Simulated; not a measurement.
# Quasiparticle gap of InP (F-43m), part 2 of 2

How far does one-shot GW move the PBE gap of InP (F-43m)?

PBE, then G0W0 on it, plane waves, PAW. Known limits of the many-body steps: finite bands, screening cutoff and k mesh; no spin-orbit coupling in G0W0; d shells not analysed.

So far. Step 2 (The PBE band structure): Over mesh and path the gap is 0.692 eV, direct, at k = Γ.

In doubt: masses and optical values from hybrid runs of this build are listed as unsure (in some of the runs), which bears on the screening that GW takes from such a start.

### 3. One-shot GW

G0W0 replaces the xc potential by a self-energy built once from the orbitals of the start. Levels are corrected in the window of bands that the input names, at points of the mesh.

This step: G0W0 on PBE, plane waves, PAW.

Input file input.yaml:

```yaml
crystal:
  lattice:
    - [0.0, 2.93435, 2.93435]
    - [2.93435, 0.0, 2.93435]
    - [2.93435, 2.93435, 0.0]
  atoms:
    - { symbol: In, position: [0.0, 0.0, 0.0] }
    - { symbol: P, position: [0.25, 0.25, 0.25] }
kpoints:
  mp_grid: { grid: [8, 8, 8] }
hamiltonian:
  xc: pbe
  pseudopotentials: { kind: paw, source: dft }
scf:
  occupations: { method: fixed }
gw:
  n_empty_bands: 849
  ecut_chi: 380
  qp_bands: [v2, c2]
  qp_kpoints: band_edges
  screening: { model: contour_deformation }
```

Command:

```console
> dft run input.yaml --threads 3 --pin off --max-ram 92160MiB --backend cuda --events-out ev --progress --plain --runs-dir out --devices 1 --max-vram 13GiB
```

Numbers of over 12 decimals in the logs are rounded to 6 here.

The program printed:

```text
GPUs: using 1 of 1 available (devices: 1).
[...]
GPU FFT provider: cuFFT
GPU libraries: cuBLAS 13.8.2, cuFFT 12.4.0, cuSOLVER 12.3.4
Crystal: 2 atoms, lattice volume = 50.532 Å³
Basis set: ecut = 710 eV, 2109 PW (Γ)
Bands: 17, of which v1, the nominal top of the filled ones, is band 13 counted from 1 (12 counted from 0)
Symmetry: 24 space group operations
[...]
k-points: 29 of 512 (time reversal used)
[...]
GPU buffer pool allocated for 91125 grid points (all kernels)
[...]
SCF iter   1: F=—  HF=-9723.576330 eV  |F-HF|=—  |Δ(HF+E_count)|=         —  Δρ=3.38e-2  dr2=8.56e-1  ethr=3.10e-3  ⟨swp⟩=5.0  Hψ=2249  notcnv=0  defer=48
[...]
SCF iter   7: F=-9723.362791 eV  HF=-9723.362791 eV  |F-HF|=3.53e-10  |Δ(HF+E_count)|=   1.73e-7  Δρ=6.71e-6  dr2=1.40e-8  ethr=3.85e-10  ⟨swp⟩=6.2  Hψ=2257  notcnv=0
SCF 1 converged in 7 iterations: F = -9723.362791 eV  dr2 = 1.40e-8
[...]
NSCF: frozen V_eff on 29 k-points, pencils in batches of 32, up to order 68
the band table was solved once the SCF had ended and its energy, with any forces and stress, was formed, with the checks that follow a solve (2754 applications of the Hamiltonian). They found nothing against the state; the energy, forces and stress were not computed again (output.eigenvalues in the input reference)
[...]
NSCF: frozen V_eff on 29 k-points
G₀W₀ screening: q 1/29
[... further progress lines ...]
SCF converged after 7 iterations
Free energy (F): -9723.362791 eV
[...]
Internal energy: -9723.362791 eV  (E = F + TS)
E sigma→0 (E₀):  -9723.362791 eV
Fermi energy:    7.951817 eV
[...]
--- Band table (eV; the first three rows and the last of 29) ---
  k-point 0: bands = [... 9 lower, -3.5383, 7.9518, 7.9518, 7.9518, 8.6449, 12.0434, 12.0434, 12.0434]
  k-point 1: bands = [... 9 lower, -3.3609, 6.4141, 7.7673, 7.7673, 9.5932, 12.1929, 12.3188, 12.3188]
  k-point 2: bands = [... 9 lower, -2.8658, 4.5213, 7.3987, 7.3987, 9.7395, 12.7404, 12.7404, 13.2618]
  k-point 28: bands = [... 9 lower, -1.1007, 2.3714, 5.0181, 5.0609, 12.2432, 12.3175, 13.5135, 14.1578]
--- G₀W₀: contour deformation, 8 samples at zero and on the imaginary axis and 3 off it, 512 q-points, 849 empty bands' worth ---
  eigenvalues of the whole cell's RPA ε∞ on this k-mesh (on a slab, of 1 + 4πα/V) = 14.2500, 14.2500, 14.2500; static W/v taken at q = 0 is 0.070175
  bands read: the sum over 862 bands ends inside a degenerate multiplet in 2 slots, whose members it reads at an even weight; the widest, k=0: bands 861 to 863 (counted from 1) at 2/3 each
  gw.qp_kpoints: band_edges: 14 of 29 stored k-points solved, in 1 pass; an edge of the gap read off the rows below is read off those points alone
    valence top: of the k-points left out ik 10 came nearest to being solved in a further pass, in band 13 (counted from 1, as in the quasiparticle table): it holds the edge there only if its correction is more favourable than any solved in that band by at least 0.601 eV; those differ by 0.155 eV
    conduction bottom: of the k-points left out ik 18 came nearest to being solved in a further pass, in band 14 (counted from 1, as in the quasiparticle table): it holds the edge there only if its correction is more favourable than any solved in that band by at least 1.328 eV; those differ by 0.185 eV
  `?` marks the rows in doubt; gw_qp.tsv's column doubts and the gw_qp event give each row's grounds
    ik  band        ε_KS         Σx   Σc(E_QP)       V_xc       Z   E_QP_lin       E_QP  E_QP is
     0    12      7.9518   -16.5773     0.9101   -15.0698  0.7431     7.3176     7.3544  root ?
     0    13      7.9518   -16.5773     0.9101   -15.0698  0.7431     7.3176     7.3544  root ?
     0    14      8.6449   -10.5187    -3.6621   -14.0837  0.7675     8.5481     8.5478  root
     0    15     12.0434    -7.1324    -4.4122   -11.5520  0.7552    12.0508    12.0508  root
     1    12      7.7673   -16.4197     0.9859   -14.8293  0.7424     7.1231     7.1628  root ?
     1    13      7.7673   -16.4197     0.9859   -14.8293  0.7424     7.1231     7.1628  root ?
     1    14      9.5932   -10.2545    -3.6918   -13.8498  0.7602     9.4969     9.4965  root
     1    15     12.1929    -7.4606    -4.4451   -11.8735  0.7497    12.1607    12.1606  root
     2    12      7.3987   -16.2136     1.1603   -14.4345  0.7402     6.7332     6.7800  root ?
     2    13      7.3987   -16.2136     1.1603   -14.4345  0.7402     6.7332     6.7800  root ?
     2    14      9.7395    -9.1139    -3.9514   -13.0142  0.7649     9.6885     9.6884  root
     2    15     12.7404    -7.1118    -4.6647   -11.7911  0.7419    12.7550    12.7550  root
     3    12      7.0980   -16.0989     1.3074   -14.1620  0.7379     6.4153     6.4686  root ?
     3    13      7.0980   -16.0989     1.3074   -14.1620  0.7379     6.4153     6.4686  root ?
     3    14      9.5365    -9.0171    -3.9111   -12.8735  0.7678     9.4819     9.4817  root
     3    15     12.8079    -6.8374    -4.6393   -11.4806  0.7428    12.8118    12.8118  root
     4    12      6.9869   -16.0625     1.3619   -14.0676  0.7370     6.2980     6.3539  root ?
     4    13      6.9869   -16.0625     1.3619   -14.0676  0.7370     6.2980     6.3539  root ?
     4    14      9.4457    -9.0536    -3.8869   -12.8828  0.7684     9.3881     9.3879  root
     4    15     12.7608    -6.7372    -4.6009   -11.3366  0.7447    12.7593    12.7593  root
     5    12      7.4402   -16.1228     1.1097   -14.3995  0.7408     6.7825     6.8267  root ?
     5    13      7.4402   -16.1228     1.1097   -14.3995  0.7408     6.7825     6.8267  root ?
     5    14     10.1216   -10.6582    -3.7906   -14.3613  0.7525    10.0343    10.0340  root
     5    15     11.4084    -6.8878    -4.2117   -11.0530  0.7638    11.3621    11.3620  root
     8    12      6.1740   -15.5849     1.5551   -13.3965  0.7299     5.4829     5.5408  root ?
     8    13      6.7340   -15.9016     1.4706   -13.7929  0.7347     6.0357     6.0959  root ?
     8    14     10.2764    -9.1578    -4.0499   -13.1671  0.7595    10.2359    10.2358  root
     8    15     12.3717    -6.5006    -4.4962   -10.9484  0.7485    12.3234    12.3233  root
    11    12      6.8834   -15.6242     1.2948   -13.7052  0.7373     6.2084     6.2593  root ?
    11    13      7.7168   -16.4578     1.0267   -14.8220  0.7419     7.0661     7.1078  root ?
    11    14     10.2704    -9.8027    -4.0739   -13.8424  0.7545    10.2362    10.2362  root
    11    15     12.1105    -7.4734    -4.3552   -11.7635  0.7519    12.0455    12.0453  root
    12    12      6.5522   -15.7302     1.5408   -13.5509  0.7323     5.8525     5.9137  root ?
    12    13      6.5522   -15.7302     1.5408   -13.5509  0.7323     5.8525     5.9137  root ?
    12    14     10.4435    -7.0913    -3.9692   -10.9812  0.7705    10.3644    10.3641  root
    12    15     11.0759    -8.5576    -4.3465   -12.8588  0.7492    11.0307    11.0306  root
    17    12      5.8859   -15.5272     1.7692   -13.0121  0.7234     5.1626     5.1400  root
    17    13      5.8859   -15.5272     1.7692   -13.0121  0.7234     5.1626     5.1400  root
    17    14      9.8727    -6.8293    -3.7683   -10.4555  0.7755     9.7313     9.7306  root
    17    15     10.5872    -7.7089    -4.1325   -11.7813  0.7619    10.5271    10.5270  root
    20    12      5.6464   -15.4561     1.8800   -12.8241  0.7199     4.9167     4.8944  root
    20    13      5.6464   -15.4561     1.8800   -12.8241  0.7199     4.9167     4.8944  root
    20    14      9.7245    -6.5792    -3.7018   -10.1045  0.7772     9.5489     9.5479  root
    20    15     10.2229    -7.8805    -4.0192   -11.8442  0.7656    10.1674    10.1673  root
    23    12      5.2756   -15.3454     2.0365   -12.6671  0.7124     4.5669     4.6339  root ?
    23    13      6.3311   -15.5941     1.5405   -13.3240  0.7306     5.6212     5.6015  root ?
    23    14     11.1151    -8.9829    -4.4027   -13.3937  0.7490    11.1232    11.1232  root
    23    15     12.1372    -6.2577    -4.3631   -10.5250  0.7531    12.0418    12.0414  root
    27    12      5.3149   -15.3454     2.0308   -12.5676  0.7130     4.5861     4.5678  root
    27    13      5.3268   -14.9545     1.9560   -12.2555  0.7151     4.6014     4.5837  root ?
    27    14     10.6446    -6.8614    -3.9424   -10.6621  0.7672    10.5036    10.5029  root
    27    15     11.0535    -8.1371    -4.3347   -12.4621  0.7538    11.0439    11.0439  root
    28    12      5.0181   -15.3199     2.2094   -12.3682  0.7043     4.2914     4.2758  root ?
    28    13      5.0609   -14.6379     2.0647   -11.8416  0.7086     4.3406     4.3293  root ?
    28    14     12.2432    -6.9487    -4.3884   -11.2294  0.7439    12.1361    12.1356  root
    28    15     12.3175    -9.0174    -5.0944   -14.2075  0.7191    12.4136    12.4132  root
```

The job ended after 7.8 min (1 × NVIDIA H100 80GB HBM3 (shared by 6 runs) with 3 threads of AMD EPYC 7R13 (Zen 3), shared host; peak memory 6.8 GiB).

This step gave:

```yaml
bands_summed: 862
rpa_eps_infinity_on_this_mesh_eigenvalues: 14.25, 14.25, 14.25
plane_waves_in_the_screening_matrix: 869
q_points_in_the_mesh: 512
g0w0_gap_over_the_corrected_points: 1.193 eV
k_of_the_valence_top: 0, 0, 0
k_of_the_conduction_bottom: 0, 0, 0
starting_gap_on_the_mesh: 0.6931 eV
z_at_the_valence_top: 0.7431
z_at_the_conduction_bottom: 0.7675
least_direct_g0w0_gap_over_the_corrected_points: 1.193 eV
```

Over 14 of 29 irreducible mesh points the G0W0 gap is 1.193 eV, direct, at k = Γ. The PBE gap of this run on the mesh is 0.693 eV. The two states that bound the G0W0 gap lie that far apart at the start, so the correction of the gap is 1.193 − 0.693 = +0.500 eV. The start of this run differs from the step before in files (soft_1 PAW and hard PAW) and plane-wave cutoff (420 eV and 710 eV). The program marks 23 of the 56 corrected levels as in doubt (Σc rises), among them the valence top.

Labels follow the order of the start: v1 is the top filled band, c1 the lowest empty one; levels that stay degenerate share a row, the window can cut a multiplet, doubted levels are not marked in this list, bands outside the window were not corrected, and the list may be a part of the corrected levels. The levels before and after the correction (eV, zero at the valence-band top of each column):

```tsv
	conduction bottom	valence top
Kohn-Sham	0.69	0.00
G0W0	1.19	0.00
```

```tsv
	level	occupation	energy (eV)
Kohn-Sham	Γ v2-v1	2	0.000
Kohn-Sham	Γ c1	0	0.693
Kohn-Sham	Γ c2	0	4.092
G0W0	Γ v2-v1	2	0.000
G0W0	Γ c1	0	1.193
G0W0	Γ c2	0	4.696
```

The parts of the quasiparticle energy for the two states that bound the G0W0 gap, in eV on the run's own scale (QP = start + Σx + Σc − Vxc, with Σc at the quasiparticle energy):

```tsv
edge	k	band	start	Σx	Σc	Vxc	Z	QP
valence top	Γ	12	7.952	−16.577	0.910	−15.070	0.743	7.354
conduction bottom	Γ	14	8.645	−10.519	−3.662	−14.084	0.767	8.548
```

### 4. Spin-orbit coupling in PBE

This run has two-component orbitals with spin-orbit coupling.

This step: DFT, PBE with spin-orbit coupling, plane waves, PAW; PAW set soft_1.

Input file input.yaml:

```yaml
crystal:
  lattice:
    - [0.0, 2.93435, 2.93435]
    - [2.93435, 0.0, 2.93435]
    - [2.93435, 2.93435, 0.0]
  atoms:
    - { symbol: In, position: [0.0, 0.0, 0.0] }
    - { symbol: P, position: [0.25, 0.25, 0.25] }
kpoints:
  mp_grid: { grid: [8, 8, 8] }
  band_path:
    path:
      - [0.0, 0.0, 0.0]
      - [-0.5, -0.5, 0.0]
      - [-0.375, -0.375, 0.25]
      - [-0.375, 0.0, 0.375]
      - [0.0, 0.0, 0.5]
      - [-0.5, -0.25, 0.25]
    npoints: 1
hamiltonian:
  xc: pbe
  pseudopotentials: { kind: paw_fr, paw: { folder: soft_1 } }
scf:
  occupations: { method: fermi_dirac, width: 0.02 }
  n_extra_bands: 8
magnetization:
  noncollinear: true
  spin_orbit: true
output:
  eigenvalues: true
```

The program printed:

```text
[...]
GPUs: using 1 of 1 available (devices: 1).
[...]
non-collinear run that drives no moment, with spin-orbit: no starting moment large enough to seed its density (crystal.atoms[].spin), no starting occupations that ask for one, no magnetisation constraint and no magnetic field, so the semilocal B_xc is pinned to zero
[...]
GPU FFT provider: cuFFT
GPU libraries: cuBLAS 13.8.2, cuFFT 12.4.0, cuSOLVER 12.3.4
Crystal: 2 atoms, lattice volume = 50.532 Å³
Basis set: ecut = 420 eV, 965 PW (Γ)
Bands: 26, of which v1, the nominal top of the filled ones, is band 18 counted from 1 (17 counted from 0)
Symmetry: 24 space group operations + 24 with time reversal
[...]
k-points: 29 of 512 (time reversal used)
Projection manifold: j_resolved (fully-relativistic pseudo-atomic orbitals)
[...]
GPU buffer pool allocated for 27000 grid points (all kernels)
[...]
SCF iter   1: F=—  HF=-6356.198132 eV  |F-HF|=—  |Δ(HF+E_count)|=         —  Δρ=3.45e-2  dr2=8.59e-1  dr2_m=0.00e0 (ungated)  ethr=3.10e-3  |M|=0.00e0 ∫|m|=0.00e0 μB  |m|>n=0.0e0 m-floor=0.0e0 τ_xc=0.0e0  β_m=0.30  ⟨swp⟩=9.0  Hψ=5023  notcnv=0
[...]
SCF iter   7: F=-6355.977053 eV  HF=-6355.977053 eV  |F-HF|=1.40e-8  |Δ(HF+E_count)|=   1.29e-7  Δρ=3.66e-6  dr2=5.33e-9  dr2_m=0.00e0 (ungated)  ethr=5.56e-10  |M|=0.00e0 ∫|m|=0.00e0 μB  |m|>n=0.0e0 m-floor=0.0e0 τ_xc=0.0e0  ⟨swp⟩=9.8  Hψ=3021  notcnv=0
SCF 1 converged in 7 iterations: F = -6355.977053 eV  dr2 = 5.33e-9
[...]
SCF converged after 7 iterations
Magnetization: |M| = 0.0000 μB,  M = (+0.0000, +0.0000, +0.0000) μB
Absolute magnetization: 0.0000 μB (∫|m|)
  site 0: m = (+0.0000, +0.0000, +0.0000) μB, |m| = 0.0000 μB  (R = 1.05 Å)
  site 1: m = (+0.0000, +0.0000, +0.0000) μB, |m| = 0.0000 μB  (R = 1.05 Å)
Free energy (F): -6355.977053 eV
[...]
Internal energy: -6355.977053 eV  (E = F + TS)
E sigma→0 (E₀):  -6355.977053 eV
Fermi energy:    7.348250 eV
[...]
--- Band table (eV; the first three rows and the last of 29) ---
  k-point 0: bands = [... 14 lower, 7.0091, 7.0091, 7.0091, 7.0091, 7.6734, 7.6734, 10.7576, 10.7576, ... 4 higher]
  k-point 1: bands = [... 14 lower, 6.7526, 6.7526, 6.8244, 6.8354, 8.6179, 8.6179, 11.0344, 11.0344, ... 4 higher]
  k-point 2: bands = [... 14 lower, 6.3734, 6.3734, 6.4629, 6.4768, 8.7631, 8.7631, 11.6190, 11.6190, ... 4 higher]
  k-point 28: bands = [... 14 lower, 3.9588, 4.0431, 4.0964, 4.1492, 11.2676, 11.2711, 11.3304, 11.3582, ... 4 higher]
```

Elapsed: 7 s, on 1 × NVIDIA H100 80GB HBM3 (shared by 6 runs) with 3 threads; peak memory 0.89 GiB; 13 s of CPU time.

This step gave:

- gap: 0.6643 eV
- valence top at: Γ
- conduction bottom at: Γ
- least direct gap: 0.6643 eV

Over mesh and listed points the gap is 0.664 eV, direct, at k = Γ. PBE+SOC against PBE: 0.664 − 0.692 = −0.028 eV, with the same mesh, set of files (read in its fully relativistic form for the spin-orbit run) and cutoff, and both edges at the same k points. The spin-orbit run sees mesh and listed points alone, so its gap is an upper bound: the coupling can move an edge off these points, the more so as this crystal has no centre of inversion, and the change over the zone, its sign included where it is small, is not known.

### 5. Side by side

Each gap is the least one over the points named; times are wall times on shared hosts, not benchmarks. A G0W0 time includes the run's own self-consistent start. Runs with listed points see these and the mesh alone, so an edge that moves elsewhere is missed. Rows marked * are further runs, not shown as steps, whose inputs differ from the G0W0 step on the same start in the columns given; solver thresholds can differ too. Rows marked ? have an edge level that the program doubts.

```tsv
level	mesh	files, cutoff	bands summed, screening	points	gap (eV)	valence top	conduction bottom	least direct gap (eV)	time
PBE	8×8×8	soft_1 PAW, 420 eV	-	mesh and path	0.692	Γ	Γ	0.692	8.5 s
PBE+SOC	8×8×8	soft_1 PAW, 420 eV	-	mesh and listed points	0.664	Γ	Γ	0.664	7 s
G0W0@PBE*	8×8×8	hard PAW, 710 eV	223, 150 eV	14 of 29 irreducible mesh points	1.210	Γ	Γ	1.210	55 s
G0W0@PBE*?	8×8×8	hard PAW, 710 eV	466, 250 eV	14 of 29 irreducible mesh points	1.196	Γ	Γ	1.196	2.6 min
G0W0@PBE?	8×8×8	hard PAW, 710 eV	862, 380 eV	14 of 29 irreducible mesh points	1.193	Γ	Γ	1.193	7.8 min
G0W0@PBE*	10×10×10	hard PAW, 710 eV	223, 150 eV	18 of 47 irreducible mesh points	1.224	Γ	Γ	1.224	1.9 min
```

### 6. Summary of results

| Item | Value |
| --- | --- |
| PBE gap over mesh and path | 0.692 eV, direct, at k = Γ |
| G0W0@PBE gap over 14 of 29 irreducible mesh points | 1.193 eV, direct, at k = Γ |
| PBE+SOC gap over mesh and listed points | 0.664 eV |
| GW settings | 8×8×8 mesh, 849 empty bands, screening to 380 eV, hard PAW files |
| known limits | finite bands, screening cutoff and k mesh; no spin-orbit coupling in G0W0; d shells not analysed |

What this shows: Over 14 of 29 irreducible mesh points the G0W0 gap is 1.193 eV, direct, at k = Γ. The PBE gap of this run on the mesh is 0.693 eV. The two states that bound the G0W0 gap lie that far apart at the start, so the correction of the gap is 1.193 − 0.693 = +0.500 eV. The valence state moves by 7.354 − 7.952 = −0.598 eV and the conduction state by 8.548 − 8.645 = −0.097 eV, on the run's own scale; with 223 bands the edge states move by −0.482 and +0.035 eV, so the split between the edges depends on the bands and cutoff. Both edges that PBE shows over mesh and path lie at k points where levels were corrected. Levels at other points were not corrected, so a lower G0W0 gap elsewhere in the zone is not ruled out. From 223 bands and 150 eV to 862 bands and 380 eV the gap moves by 1.193 − 1.210 = −0.017 eV (rung by rung 1.210, 1.196, 1.193 eV); bands and screening cutoff rise together, so their parts are not told apart. An edge row is in doubt in the runs with 466 and 862 bands, so no limit is drawn and it is not known. With the 10×10×10 mesh in place of the 8×8×8 mesh and all else as in the G0W0@PBE row with 223 bands, the gap differs by 1.224 − 1.210 = +0.014 eV, and that of the start by 0.693 − 0.693 = +0.000 eV. G0W0 on other starts in this series, not shown as steps and not all at these settings: 1.613 eV on HSE06 (8×8×8, hard PAW, 466 bands, 250 eV), 1.773 eV on PBE0 (8×8×8, hard PAW, 466 bands, 250 eV) and 1.070 eV on LDA (8×8×8, hard PAW, 466 bands, 250 eV). PBE+SOC against PBE: 0.664 − 0.692 = −0.028 eV, with the same mesh, set of files (read in its fully relativistic form for the spin-orbit run) and cutoff, and both edges at the same k points. The spin-orbit run sees mesh and listed points alone, so its gap is an upper bound: the coupling can move an edge off these points, the more so as this crystal has no centre of inversion, and the change over the zone, its sign included where it is small, is not known. What spin-orbit coupling does to the G0W0 levels was not computed, so no sum with the G0W0 gap is formed. For the G0W0 step: the program marks 23 of the 56 corrected levels as in doubt (Σc rises), among them the valence top. The G0W0 runs are scalar-relativistic. One-shot GW is known to converge slowly in bands for compounds with shallow d shells. The cell holds In; the filling of the d shell and its place against the gap were not analysed here. G0W0 is shown with one set of atomic data (hard PAW), so the error from the files is not known here.

[Paths, hosts, dates, memory and timing lines, banners, echoed tables and standing remarks are left out of the program output.]

[Logs are printed without paths, hosts, clocks, repeated set-up lines and the standing remarks that a program may print on its own settings, such as how far it seeks lower states.]

[Runs of the session that timed out or met a known fault of the program may be left out.]

[Cells called generated may have been cut or substituted from an entry of the Crystallography Open Database or the Materials Project.]

[Hosts, paths, dates, database ids (printed as entryN), source tags and the programs' standing remarks are cut or masked in the printed files.]

[Where an RPA ε∞ is given, it is that of the G0W0 mesh and is not shown converged in it. Names of k-points follow the symmetry that the program found, which can be lower than the space group named. Band edges on a path are those of the sampled points; other points can move an edge, and change direct to indirect where valleys lie close.]

[Hybrid gaps are those of their k-mesh and are not shown converged in it.]
